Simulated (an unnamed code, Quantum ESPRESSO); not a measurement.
# Work function of Au(111), 5 layers, part 2 of 6

How much energy does it take to lift an electron out of Au(111), 5 layers, and how far do the settings matter?

Quantum ESPRESSO 7.5; plane-wave DFT, PBE, GBRV ultrasoft pseudopotentials; cross-check by the unnamed code with PAW datasets.

So far. Step 2 (Relaxing the ions): The relaxation lowers the energy by 20 meV an atom. On the free atoms the largest force ends at 0.004 eV/Å.

## 3. SCF with pw.x

One self-consistent run gives the Fermi level and the density from which pp.x builds the potential.

File scf.in:

```
&control
  prefix = 'scf'
  outdir = './out'
  pseudo_dir = './pseudo'
  calculation = 'scf'
  tprnfor = .true.
/
&system
  ibrav = 0
  nat = 5
  ntyp = 1
  ecutwfc = 40
  ecutrho = 200
  occupations = 'smearing'
  smearing = 'mv'
  degauss = 0.02
/
&electrons
  conv_thr = 1e-07
  mixing_beta = 0.4
  electron_maxstep = 120
  mixing_mode = 'local-TF'
/
ATOMIC_SPECIES
  Au  196.9666  au_pbe_v1.uspp.F.UPF
CELL_PARAMETERS angstrom
  2.88499566724111 0.00000000000000 0.00000000000000
  1.44249783362056 2.49847953763884 0.00000000000000
  0.00000000000000 0.00000000000000 25.42235639317470
ATOMIC_POSITIONS crystal
  Au  0.666666666700 0.666666666700 0.304288395000
  Au  0.000000000000 0.000000000000 0.403142037000
  Au  0.333333333300 0.333333333300 0.500000000000
  Au  0.666666666700 0.666666666700 0.596857963000
  Au  0.000000000000 0.000000000000 0.695711605000
K_POINTS automatic
  12 12 1 0 0 0
```

On the command line:

```sh
$ OMP_NUM_THREADS=1 mpirun -n 4 pw.x -nk 4 -in scf.in > scf.out
```

Output:

```text
[banner, memory and clock lines left out]
Program PWSCF v.7.5 starts
[citation notice left out]

[...]
Message from routine setup:
[...]
bravais-lattice index     =            0
     lattice parameter (alat)  =       5.4519  a.u.
     unit-cell volume          =    1236.6117 (a.u.)^3
     number of atoms/cell      =            5
     number of atomic types    =            1
     number of electrons       =        55.00
     number of Kohn-Sham states=           34
     kinetic-energy cutoff     =      40.0000  Ry
     charge density cutoff     =     200.0000  Ry
     scf convergence threshold =      1.0E-07
     mixing beta               =       0.4000
     number of iterations used =            8  local-TF  mixing
     Exchange-correlation= SLA  PW   PBE  PBE
                           (   1   4   3   4   0   0   0)

[...]
PseudoPot. # 1 for Au read from file:
     ./pseudo/au_pbe_v1.uspp.F.UPF
     Pseudo is Ultrasoft + core correction, Zval = 11.0
     Generated by new atomic code, or converted to UPF format
     Using radial grid of  985 points,  7 beta functions with:
                l(1) =   0
                l(2) =   0
                l(3) =   1
                l(4) =   1
                l(5) =   2
                l(6) =   2
                l(7) =   3
     Q(r) pseudized with  6 coefficients,  rinner =    1.900   1.900   1.900
                                                       1.900   1.900   1.900
                                                       1.900

     atomic species   valence    mass     pseudopotential
     Au               11.00   196.96660     Au( 1.00)

     12 Sym. Ops., with inversion, found ( 6 have fractional translation)

[...]
number of k points=    19  Marzari-Vanderbilt smearing, width (Ry)=  0.0200
[...]
Dense  grid:    59221 G-vectors     FFT dimensions: (  27,  27, 225)

     Smooth grid:    41965 G-vectors     FFT dimensions: (  24,  24, 200)

     Check: negative core charge=   -0.000006

     Initial potential from superposition of free atoms

     starting charge      54.9994, renormalised to      55.0000

     negative rho (up, down):  4.697E-05 0.000E+00
     Starting wfcs are   45 randomized atomic wfcs

     Self-consistent Calculation

     iteration #  1     ecut=    40.00 Ry     beta= 0.40
     Davidson diagonalization with overlap
     ethr =  1.00E-02,  avg # of iterations =  4.7

     Threshold (ethr) on eigenvalues was too large:
     Diagonalizing with lowered threshold

     Davidson diagonalization with overlap
     ethr =  6.10E-04,  avg # of iterations =  1.5

     negative rho (up, down):  2.110E-03 0.000E+00

     total energy              =    -574.91127524 Ry
     estimated scf accuracy    <       0.36432546 Ry

     iteration #  2     ecut=    40.00 Ry     beta= 0.40
[...]
negative rho (up, down):  6.712E-03 0.000E+00

[...]
total energy              =    -574.87036151 Ry
     estimated scf accuracy    <       0.12787361 Ry

     iteration #  3     ecut=    40.00 Ry     beta= 0.40
[...]
negative rho (up, down):  6.607E-03 0.000E+00

[...]
total energy              =    -574.89565098 Ry
     estimated scf accuracy    <       0.00475129 Ry

     iteration #  4     ecut=    40.00 Ry     beta= 0.40
[...]
negative rho (up, down):  7.270E-03 0.000E+00

[...]
total energy              =    -574.89599385 Ry
     estimated scf accuracy    <       0.00252269 Ry

     iteration #  5     ecut=    40.00 Ry     beta= 0.40
[...]
negative rho (up, down):  6.600E-03 0.000E+00

[...]
total energy              =    -574.89615722 Ry
     estimated scf accuracy    <       0.00051411 Ry

     iteration #  6     ecut=    40.00 Ry     beta= 0.40
[...]
negative rho (up, down):  5.230E-03 0.000E+00

[...]
total energy              =    -574.89594082 Ry
     estimated scf accuracy    <       0.00075162 Ry

[...]
iteration # 10     ecut=    40.00 Ry     beta= 0.40
[...]
negative rho (up, down):  1.009E-04 0.000E+00

[...]
total energy              =    -574.89600233 Ry
     estimated scf accuracy    <       0.00000201 Ry

     iteration # 11     ecut=    40.00 Ry     beta= 0.40
[...]
negative rho (up, down):  9.750E-05 0.000E+00

[...]
total energy              =    -574.89600259 Ry
     estimated scf accuracy    <       0.00000197 Ry

     iteration # 12     ecut=    40.00 Ry     beta= 0.40
[...]
negative rho (up, down):  9.141E-05 0.000E+00

[...]
total energy              =    -574.89600226 Ry
     estimated scf accuracy    <       0.00000077 Ry

     iteration # 13     ecut=    40.00 Ry     beta= 0.40
[...]
negative rho (up, down):  7.215E-05 0.000E+00

[...]
End of self-consistent calculation

          k = 0.0000 0.0000 0.0000 (  5401 PWs)   bands (ev):

    -4.7795  -3.9664  -3.1190  -2.5828  -2.5727  -0.4177  -0.2699  -0.1050
    -0.1050   0.0072   0.0072   0.0315   0.0315   0.1774   0.4781   0.4781
     0.4807   0.4807   1.2271   1.3124   1.3124   1.5244   1.5244   1.8831
     1.8831   2.2501   2.2501   2.3561   2.3561   3.3693   4.3225   8.1783
     8.8598   9.0311

          k = 0.0000 0.0962 0.0000 (  5377 PWs)   bands (ev):

    -4.5653  -3.7545  -2.9094  -2.3896  -2.3672  -0.4264  -0.3566  -0.2024
    -0.0765   0.0141   0.0304   0.1210   0.1241   0.1671   0.3858   0.4276
     0.5995   0.6113   0.8234   1.2137   1.2384   1.5139   1.5714   1.8729
     1.9035   1.9840   2.2408   2.3561   2.3649   3.7715   4.9197   8.2940
     9.0200   9.1927

[...]
the Fermi energy is     4.3284 ev

!    total energy              =    -574.89600243 Ry
     estimated scf accuracy    <       0.00000001 Ry
     smearing contrib. (-TS)   =      -0.00020483 Ry
     internal energy E=F+TS    =    -574.89579760 Ry

     The total energy is F=E-TS. E is the sum of the following terms:
     one-electron contribution =   -3129.62503952 Ry
     hartree contribution      =    1611.64473836 Ry
     xc contribution           =    -311.06548174 Ry
     ewald contribution        =    1254.14998530 Ry

     convergence has been achieved in  13 iterations

     negative rho (up, down):  7.215E-05 0.000E+00

     Forces acting on atoms (cartesian axes, Ry/au):

     atom    1 type  1   force =     0.00000000   -0.00000000    0.00006693
     atom    2 type  1   force =     0.00000000    0.00000000    0.00012465
     atom    3 type  1   force =     0.00000000    0.00000000    0.00000000
     atom    4 type  1   force =     0.00000000    0.00000000   -0.00012465
     atom    5 type  1   force =     0.00000000    0.00000000   -0.00006693

     Total force =     0.000200     Total SCF correction =     0.000343
     SCF correction compared to forces is large: reduce conv_thr to get better values

[...]
```

The run needed 13 iterations to bring the estimated error under 1e-07 Ry.

## 4. Potential by pp.x

The vacuum level is read from the electrostatic potential (plot_num = 11), averaged over planes.

File pot.in:

```
&inputpp
  prefix = 'scf'
  outdir = './out'
  filplot = 'pot.dat'
  plot_num = 11
/
```

On the command line:

```sh
$ OMP_NUM_THREADS=1 mpirun -n 4 pp.x -in pot.in > pot.out
```

Output:

```text
[banner, memory and clock lines left out]
Program POST-PROC v.7.5 starts

          URL

     ./out/scf.save/

     IMPORTANT: XC functional enforced from input :
     Exchange-correlation= PBE
                           (   1   4   3   4   0   0   0)
     Any further DFT definition will be discarded
     Please, verify this is what you really want

     Check: negative core charge=   -0.000006

     negative rho (up, down):  7.215E-05 0.000E+00

     Calling punch_plot, plot_num =  11
     Writing data to file  pot.dat
     Message from routine chdens:
     namelist plot not found or invalid, exiting
```

Read from the output:

```
work function of the upper face                                       : 5.330 eV
slope of the potential above                                          : 2.01e-4 eV/Å
upper vacuum line continued to the top atoms, over the Fermi level    : 5.329 eV
work function of the lower face                                       : 5.330 eV
slope of the potential below                                          : -1.40e-4 eV/Å
lower vacuum line continued to the bottom atoms, over the Fermi level : 5.329 eV
```

The potential energy, planar mean oscillates, so the rows of the table below give means over windows of 1.24 Å about each position, cut where the curve ends. Its maxima inside the range that stand out by 2 % of the span (Å: eV): 7.7: -1.68, 8.9: 1.50, 10.3: -2.11, 11.5: 1.08, 12.8: -2.10, 13.9: 1.08, 15.1: -2.11, 16.5: 1.50, 17.7: -1.68. Its minima: 7.3: -2.34, 8.1: -2.45, 9.8: -2.88, 10.6: -2.84, 12.3: -2.86, 13.1: -2.86, 14.8: -2.84, 15.6: -2.88, 17.3: -2.45, 18.1: -2.34.

Electrostatic potential energy of an electron; zero at the Fermi level. Table of potential energy, planar mean by z; means over each step:

z (Å), potential energy, planar mean (eV) and a bar from the least value:
```
     0.62       5.33 ##############################
     1.86       5.33 ##############################
     3.10       5.33 ##############################
     4.34       5.32 ##############################
     5.58       5.08 #############################
     6.82       0.75 ############
     8.06      -1.75 ##
     9.30      -0.49 #######
    10.54      -2.24 
    11.78      -0.77 ######
    13.02      -2.20 
    14.26      -0.80 ######
    15.50      -2.16 
    16.74      -0.30 ########
    17.98      -1.68 ##
    19.22       3.91 ########################
    20.46       5.28 ##############################
    21.70       5.33 ##############################
    22.94       5.33 ##############################
    24.18       5.33 ##############################
```

Electrostatic potential energy in the ca plane at fractional y = 0.000, with atoms of Au within 0.2 Å of it. With pseudopotentials it is smooth inside the atoms' cores, unlike the true potential.

Ten even steps from '0' (-7.9 eV) to '9' (5.3 eV), each cell a mean:
```
98767762079503776678887667751498226999999999
86434674012015653346775335762021147999999999
74101476411256620025652002575311478999999999
73000367755577510003641001577655789999999999
73000367633467520014641001577533579999999999
85323575200026642136763124664100158999999999
87656763046304765567876556751265127999999999
98777762199703777778887777741699316899999999
```
Columns run along c (16.0 Å, from fractional 0.26 to 0.89 of the cell; values clipped at the 3rd and 97th percentile), rows up along a (2.9 Å). Atoms in or near the plane, at fractional coordinates: Au at (0.40, 0.00), Au at (0.70, 0.00).

The vacuum is flat to 0.2 meV/Å, so its level is well defined. Inside the slab the curve depends on the local part of the pseudopotentials; only the vacuum level has a meaning of its own.

## 5. Macroscopic average

average.x takes the planar mean and smooths it over a window of one repeat.

File avg.in:

```
1
pot.dat
1.0
432
3
4.4514182579
```

On the command line:

```sh
$ OMP_NUM_THREADS=1 average.x < avg.in > avg.out
```

Output:

```text
[banner, memory and clock lines left out]
Program AVERAGE v.7.5 starts

          URL

     Reading header from file  pot.dat
     Reading data from file  pot.dat
     Output written to file avg.dat

[...]
```

Read from the output:

* average.x's running mean inside the slab, on the run's own zero: 2.838 eV
* mean potential by an exact Fourier window inside the slab, on the run's own zero: 2.840 eV

The potential energy (planar mean) oscillates, so the rows of the table below give means over windows of 1.24 Å about each position, cut where the curve ends. Its maxima inside the range that stand out by 2 % of the span (Å: eV): 7.7: -1.66, 9.0: 1.54, 10.2: -2.10, 11.5: 1.06, 12.7: -2.07, 13.9: 1.12, 15.2: -2.10, 16.4: 1.54, 17.7: -1.66. Its minima: 7.3: -2.33, 8.2: -2.45, 9.8: -2.88, 10.7: -2.86, 12.2: -2.85, 13.1: -2.87, 14.8: -2.86, 15.6: -2.88, 17.2: -2.45, 18.1: -2.33.

Electrostatic potential energy of an electron; zero at the Fermi level; window 2.3556 Å. The potential energy by z; means over each step:

```csv
z (Å),planar mean (eV),running mean (eV)
0.62,5.33,5.33
1.86,5.33,5.33
3.10,5.33,5.33
4.34,5.32,5.30
5.58,5.09,4.47
6.82,0.742,1.10
8.06,-1.75,-0.995
9.30,-0.485,-1.20
10.54,-2.25,-1.51
11.78,-0.764,-1.46
13.02,-2.21,-1.53
14.26,-0.789,-1.46
15.50,-2.17,-1.41
16.74,-0.292,-1.08
17.98,-1.69,-0.406
19.22,3.93,2.97
20.46,5.29,5.15
21.70,5.33,5.32
22.94,5.33,5.33
24.18,5.33,5.33
```

Where the running mean is not flat inside, average.x's window, rounded to the grid, doesn't match the spacings there.

## 6. Density by pp.x

The density shows how far the electrons spill into the vacuum.

File rho.in:

```
&inputpp
  prefix = 'scf'
  outdir = './out'
  filplot = 'rho.dat'
  plot_num = 0
/
```

On the command line:

```sh
$ OMP_NUM_THREADS=1 mpirun -n 4 pp.x -in rho.in > rho.out
```

Output:

```text
[banner, memory and clock lines left out]
Program POST-PROC v.7.5 starts

          URL

     ./out/scf.save/

     IMPORTANT: XC functional enforced from input :
     Exchange-correlation= PBE
                           (   1   4   3   4   0   0   0)
     Any further DFT definition will be discarded
     Please, verify this is what you really want

     Check: negative core charge=   -0.000006

     negative rho (up, down):  7.215E-05 0.000E+00

     Calling punch_plot, plot_num =   0
     Writing data to file  rho.dat
     Message from routine chdens:
     namelist plot not found or invalid, exiting
```

This step gave:

* electrons by integration: 55.00 e

Mean over planes. Valence density, planar mean against z:

```csv
z (Å),"valence density, planar mean (e/Å³)"
4.0,8.5e-5
4.5,3.3e-4
5.0,0.00130
5.5,0.00525
6.0,0.0220
6.5,0.0975
7.0,0.425
7.5,1.00
8.0,0.983
8.5,0.419
9.0,0.192
9.5,0.422
10.0,0.997
10.5,0.998
11.0,0.431
11.5,0.209
12.0,0.470
12.5,1.03
13.0,0.966
13.5,0.393
14.0,0.210
14.5,0.514
15.0,1.05
15.5,0.927
16.0,0.352
16.5,0.195
17.0,0.503
17.5,1.04
18.0,0.934
18.5,0.344
19.0,0.0768
19.5,0.0177
20.0,0.00417
20.5,0.00105
21.0,2.7e-4
21.5,6.9e-5
```

Valence density in the ca plane at fractional y = 0.000, with atoms of Au within 0.2 Å of it. It is the smooth field of the valence electrons, not physical close to the nuclei.

Ten steps, logarithmic in the rise over the least value, from '0' (0.0 e/Å³) to '9' (4.5 e/Å³), each cell a mean:
```
23333335799975333332223333346899863100000000
23454434688764344543334544345788742100000000
34565433456543356654345665434566432000000000
35676533344433456764446765433344321000000000
34666533445433456654345665433455431000000000
24555434577754345543334554335677642100000000
23444335789864334433233443346899753100000000
12333335899975333332223333347999863100000000
```
Columns run along c (16.0 Å, from fractional 0.26 to 0.89 of the cell), rows up along a (2.9 Å). Atoms in or near the plane, at fractional coordinates: Au at (0.40, 0.00), Au at (0.70, 0.00).

The density integrates to 55.000 electrons, as the 55 of the input ask.

(Continued in part 3 of 6.)

[Logs are printed without paths, hosts, clocks, repeated set-up lines and the standing remarks that a program may print on its own settings, such as how far it seeks lower states.]

[Hosts, paths, dates, database ids (printed as entryN), source tags and the programs' standing remarks are cut or masked in the printed files.]

[Maps of the electrostatic potential energy from the unnamed code leave out the sawtooth potential of an applied field or a dipole correction, so their vacuum need not be flat; planar profiles and work functions include it.]
